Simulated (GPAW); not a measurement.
## free-standing triangular Fe monolayer, spacing 2.671 A: anisotropy with GPAW

One collinear state of free-standing triangular Fe monolayer, spacing 2.671 A is converged, and its anisotropy computed from it.

Program: GPAW 26.7.0. Level of theory: PBE; plane waves with GPAW's PAW setups, scalar-relativistic. Results are calculated unless marked as measured.

## Step 1: Set-up

The cell holds 1 atom: 1 Fe. Its edges and angles: a = 2.671 Å, b = 2.671 Å, c = 14.000 Å, α = 90.0°, β = 90.0°, γ = 120.0°. model lattice. Vacuum lies along c.

## Step 2: Ground-state run

All later steps read the density of this run.

File order1.py:

```python
import json
import numpy as np
from ase import Atoms
from ase.parallel import paropen, parprint
from gpaw import GPAW

atoms = Atoms(['Fe'],
    cell=[[2.671, 0.0, 0.0],
         [-1.3355, 2.313154, 0.0],
         [0.0, 0.0, 14.0]],
    scaled_positions=[[0.0, 0.0, 0.5]],
    pbc=True,
    magmoms=[2.8])
atoms.calc = GPAW(mode={'name': 'pw', 'ecut': 550},
    xc='PBE',
    kpts={'size': (12, 12, 1), 'gamma': True},
    occupations={'name': 'fermi-dirac', 'width': 0.1},
    convergence={'density': 1e-05, 'energy': 1e-05},
    maxiter=200,
    symmetry={'tolerance': 1e-4},
    txt='order1.txt')
e = atoms.get_potential_energy(force_consistent=True)
res = {'free_energy': e, 'energy_sigma0': atoms.get_potential_energy(), 'fermi_energy': atoms.calc.get_fermi_level()}
res['moments'] = atoms.get_magnetic_moments().tolist()
res['total'] = atoms.get_magnetic_moment()
parprint('site moments (muB):', np.round(res['moments'], 3))
parprint(f"total moment: {res['total']:.3f} muB")
parprint(f'free energy: {e:.6f} eV')
atoms.calc.write('order1.gpw')
with paropen('results.json', 'w') as f:
    json.dump(res, f)
```

Started as:

```console
> OMP_NUM_THREADS=1 python3 order1.py > order1.log
```

Numbers of over 12 decimals in the logs are rounded to 6 here.

The program printed:

```text
site moments (muB): [2.896]
total moment: 2.986 muB
free energy: -7.246240 eV

--- order1.txt ---
Input parameters:
  mode=PW(ecut=550),
  convergence={'density': 1e-05, 'energy': 1e-05},
  kpts=MonkhorstPack(size=(12, 12, 1), gamma=True),
  maxiter=200,
  occupations=Occupations(name='fermi-dirac', width=0.1),
  symmetry=Symmetry(tolerance=0.0001),
  xc=XC(name='PBE')

Diagonalizing LCAO Hamiltonian
Converting LCAO to pw mode

       Fe

Atoms  # Å, Bohr magnetons
|   | symbol |        x |        y |        z |    initial magnetic moments |
|---|--------|----------|----------|----------|-----------------------------|
| 0 |     Fe | 0.000000 | 0.000000 | 7.000000 | ( 0.0000,  0.0000,  2.8000) |

Unit cell  # Å
| periodic |         x |        y |         z |   lengths |     angles |
|----------|-----------|----------|-----------|-----------|------------|
|      yes |  2.671000 | 0.000000 |  0.000000 |  2.671000 |  90.000000 |
|      yes | -1.335500 | 2.313154 |  0.000000 |  2.671000 |  90.000000 |
|      yes |  0.000000 | 0.000000 | 14.000000 | 14.000000 | 119.999998 |

Number of symmetries: 24

BZ-sampling:
  Number of BZ points: 144
  Number of IBZ points: 19

  Monkhorst-Pack size: [12, 12, 1]
  Monkhorst-Pack shift: [0.041667, 0.041667, 0.0]

Plane wave coefficients: 2557
Cutoff: 550.0 eV

Spin-components: 2 (collinear spins)
Bands:           9
Projectors:      6
Spin-degeneracy: 1
Datatype:        complex128

Parallelization:
  kpt:    1
  domain: 1
  band:   1

Density:
  Valence electrons: 8.0
  Components: 2
  Grid points: [15 15 80]
  Charge: 0.0  # |e|

Potential:
  Grid points: [15 15 80]

[... setups left out ...]
Reference energy: -34619.454600  # eV

eigensolver:
  PPCG
  Converge bands: occupied
  niter=2

density mixing:
  MSR1-Mixer
  Pratt-step length: 0.05
  Maximum mixing coefficient: 0.75
  Old densities: 10
  SVD Regularization: 0.005
  Good broyden scale: 1.0
  Trust region scale: 1.0
  Backstep threshold: 4.0
  History deletion threshold: 6.0
  Fourier metric: weight=20.0, sigma=0.015

occupation numbers:
  Fermi-Dirac:
    width: 0.1000  # eV

poisson solver:
  ecut: 4400.0  # eV

xc functional:
  name: PBE with 2 nearest neighbor stencil

convergence criteria:
- Maximum integral of absolute [dens]ity change: 1e-05 electrons / valence electron
- Maximum [total energy] change in last 3 cyles: 1e-05 eV / valence electron
- Maximum integral of absolute [eigenst]ate change: 4e-08 eV^2 / valence electron
maximum number of iterations: 200

SCF iterations
|iter     |      energy | eigst |  dens |  magmom |
|---------|-------------|-------|-------|---------|
|iter:   1|       0s |   -7.438267 | +0.19 |       |  +2.8049|
|iter:   2|       0s |   -7.337020 | -1.55 | -0.73 |  +2.8096|
|iter:   3|       1s |   -7.168035 | -1.27 | -0.78 |  +2.8872|
|iter:   4|       2s |   -7.193177 | -2.06 | -1.16 |  +2.9465|
|iter:   5|       3s |   -7.207568 | -2.54 | -1.49 |  +2.9725|
|iter:   6|       3s |   -7.213028 | -2.57 | -1.79 |  +2.9925|
|iter:   7|       4s |   -7.213103 | -4.12 | -2.46 |  +2.9882|
|iter:   8|       5s |   -7.213223 | -4.31 | -2.59 |  +2.9859|
|iter:   9|       6s |   -7.213190 | -5.56 | -3.24 |  +2.9856|
|iter:  10|       6s |   -7.213183c| -6.35 | -3.78 |  +2.9856|
|iter:  11|       7s |   -7.213176c| -7.02 | -4.22 |  +2.9857|
|iter:  12|       8s |   -7.213175c| -7.57c| -4.74 |  +2.9858|
|iter:  13|       8s |   -7.213175c| -8.01c| -5.25c|  +2.9858|

Converged in 13 steps
Energy contributions relative to reference atoms: (reference = -34619.454600)

Energy contributions:
  Kinetic:           7.288049
  Coulomb:          -6.144952
  Zero:             -0.007457
  External:          0.000000
  Xc:               -8.315749
  Entropy:          -0.066131
  Spinorbit:         0.000000
  ----------------------------
  Free energy:      -7.246240
  Extrapolated:     -7.213175

dipole moment: (-3.240661, -5.612990, -0.000070)  # |e|*Ang

Total magnetic moment: (0.000000, 0.000000, 2.985846)

Local magnetic moments
|        x |        y |        z |
|----------|----------|----------|
| 0.000000 | 0.000000 | 2.896156 |  # Fe   0

Fermi level: -2.242
Eigenvalues  # (at kpt = [-0.000, -0.000, 0.000])
| band index |      eig [eV] | occ [0-1] |      eig [eV] | occ [0-1] |
|------------|---------------|-----------|---------------|-----------|
|          0 |        -7.776 |     1.000 |        -7.243 |     1.000 |
|          1 |        -5.226 |     1.000 |        -2.328 |     0.702 |
|          2 |        -4.515 |     1.000 |        -1.880 |     0.026 |
|          3 |        -4.515 |     1.000 |        -1.879 |     0.026 |
|          4 |        -3.834 |     1.000 |        -1.836 |     0.017 |
|          5 |        -3.834 |     1.000 |        -0.889 |     0.000 |
|          6 |        -2.091 |     0.182 |        -0.889 |     0.000 |
|          7 |         1.616 |     0.000 |         1.662 |     0.000 |
|          8 |         2.695 |     0.000 |         2.609 |     0.000 |

No gap
No difference between direct/indirect transitions
```

Wall time 13 s (1 MPI rank of Intel Xeon Platinum 8488C (Sapphire Rapids), shared host); peak memory 0.19 GiB.

This step gave:

```
magnetization  : 2.986 μB
final state    : ferromagnetic
largest moment : 2.896 μB
```

After 13 cycles the largest moment stands at 2.90 μB.

## Step 3: Non-self-consistent run

The steps that follow sum over empty states, which the ground-state run does not converge; 9 states a spin are converged here at the frozen density and written with their wave functions.

It starts from the saved density of the lowest of the states tried.

File nscf.py:

```python
from gpaw import GPAW

calc = GPAW('order1.gpw').fixed_density(
    kpts={'size': (12, 12, 1), 'gamma': True},
    nbands=13,
    convergence={'bands': 9, 'eigenstates': 1e-9},
    eigensolver='ppcg',
    parallel={'domain': 1},
    txt='nscf.txt')
calc.write('nscf.gpw', mode='all')
```

Started as:

```console
> OMP_NUM_THREADS=1 python3 nscf.py > nscf.log
```

The program printed:

```text
Input parameters:
  mode=PW(ecut=550),
  convergence={'bands': 9, 'eigenstates': 1e-09},
  eigensolver=PPCG(niter=2, min_niter=1, max_buffer_mem=209715200, blocksize=None, rr_modulo=5, include_cg=True, promote_inner_dtype=False, tolerances=None),
  gpts=array([15, 15, 80]),
  kpts=MonkhorstPack(size=(12, 12, 1), gamma=True),
  maxiter=200,
  nbands=13,
  occupations=Occupations(name='fermi-dirac', width=0.1),
  parallel={'domain': 1},
  symmetry=Symmetry(tolerance=0.0001),
  xc=XC(name='PBE')
```

Run time: 18 s. Hardware: 1 MPI rank; peak memory 0.2 GiB.

## Step 4: Magnetocrystalline anisotropy

Spin–orbit coupling is added in the basis of the saved states for each direction of the moments. The change in the band energy is the anisotropy energy, with no new self-consistent run.

File anisotropy.py:

```python
import json
import numpy as np
from ase.parallel import paropen, parprint
from gpaw import GPAW
from gpaw.spinorbit import soc_eigenstates

calc = GPAW('nscf.gpw')
angles = [[0.0, 0.0], [90.0, 0.0], [90.0, 90.0], [15.0, 0.0], [30.0, 0.0], [45.0, 0.0], [60.0, 0.0], [75.0, 0.0]]  # theta, phi in degrees
res = {'rows': []}
for scale in [1.0]:
    e0 = None
    for theta, phi in angles:
        soc = soc_eigenstates(calc, n2=9, scale=scale, theta=theta, phi=phi)
        e = soc.calculate_band_energy()
        e0 = e if e0 is None else e0
        orbital = soc.get_orbital_magnetic_moments()
        res['rows'].append([scale, theta, phi, 1000 * (e - e0), orbital.tolist()])
        parprint(f'scale {scale} theta {theta:6.1f} phi {phi:6.1f}  dE = {1000 * (e - e0):9.4f} meV  |L| =', np.round(np.linalg.norm(orbital, axis=1), 4))
with paropen('results.json', 'w') as f:
    json.dump(res, f)
```

Started as:

```console
> OMP_NUM_THREADS=1 python3 anisotropy.py > anisotropy.log
```

The program printed:

```text
scale 1.0 theta    0.0 phi    0.0  dE =    0.0000 meV  |L| = [0.0996]
scale 1.0 theta   90.0 phi    0.0  dE =    0.2416 meV  |L| = [0.0883]
scale 1.0 theta   90.0 phi   90.0  dE =    0.2416 meV  |L| = [0.0883]
scale 1.0 theta   15.0 phi    0.0  dE =    0.0164 meV  |L| = [0.0989]
scale 1.0 theta   30.0 phi    0.0  dE =    0.0611 meV  |L| = [0.0968]
scale 1.0 theta   45.0 phi    0.0  dE =    0.1217 meV  |L| = [0.094]
scale 1.0 theta   60.0 phi    0.0  dE =    0.1819 meV  |L| = [0.0912]
scale 1.0 theta   75.0 phi    0.0  dE =    0.2256 meV  |L| = [0.0891]
```

It took 4.2 s on 1 MPI rank; peak memory 0.15 GiB.

Directions, in the order of the table: the normal; the first cell vector; the in-plane normal to it; 0.17 of the way from the normal to the first cell vector; 0.33 of the way from the normal to the first cell vector; 0.50 of the way from the normal to the first cell vector; 0.67 of the way from the normal to the first cell vector; 0.83 of the way from the normal to the first cell vector.

Theta from the Cartesian z axis, phi from x; spin up lies along the direction. Anisotropy, by row:

```
spin-orbit scale  theta (degrees)  phi (degrees)  band energy less the first direction's (meV a cell)  orbital moment of atom 1 along the direction (μB)  sum of orbital moments along the direction (μB a cell)
               1                0              0                                                    0                                            0.09959                                                 0.09959
               1               90              0                                               0.2416                                            0.08829                                                 0.08829
               1               90             90                                               0.2416                                            0.08829                                                 0.08829
               1               15              0                                              0.01641                                            0.09881                                                 0.09881
               1               30              0                                              0.06107                                            0.09671                                                 0.09671
               1               45              0                                               0.1217                                            0.09387                                                 0.09387
               1               60              0                                               0.1819                                            0.09107                                                 0.09107
               1               75              0                                               0.2256                                            0.08903                                                 0.08903
```

## Step 5: What came out

```yaml
state: ferromagnetic
largest_site_moment: 2.90 μB
spread_of_the_directions_energies: 0.242 meV a cell
easiest_direction_tried: the normal
```

In words: About the ferromagnetic state the directions differ by 0.242 meV a cell, with the normal easiest. The anisotropy comes from the force theorem at a frozen potential; it needs a check on a finer mesh, and shape anisotropy is not in it.

[Logs and program files are shortened in this print: banners, set-up blocks, solver, clock and traceback lines can be left out without a mark of their own.]

[Logs are printed without paths, hosts, clocks, repeated set-up lines and the standing remarks that a program may print on its own settings, such as how far it seeks lower states.]

[Hosts, paths, dates, database ids (printed as entryN), source tags and the programs' standing remarks are cut or masked in the printed files.]

[Where a cell is said to come from a database of computed structures, the database is the Materials Project.]
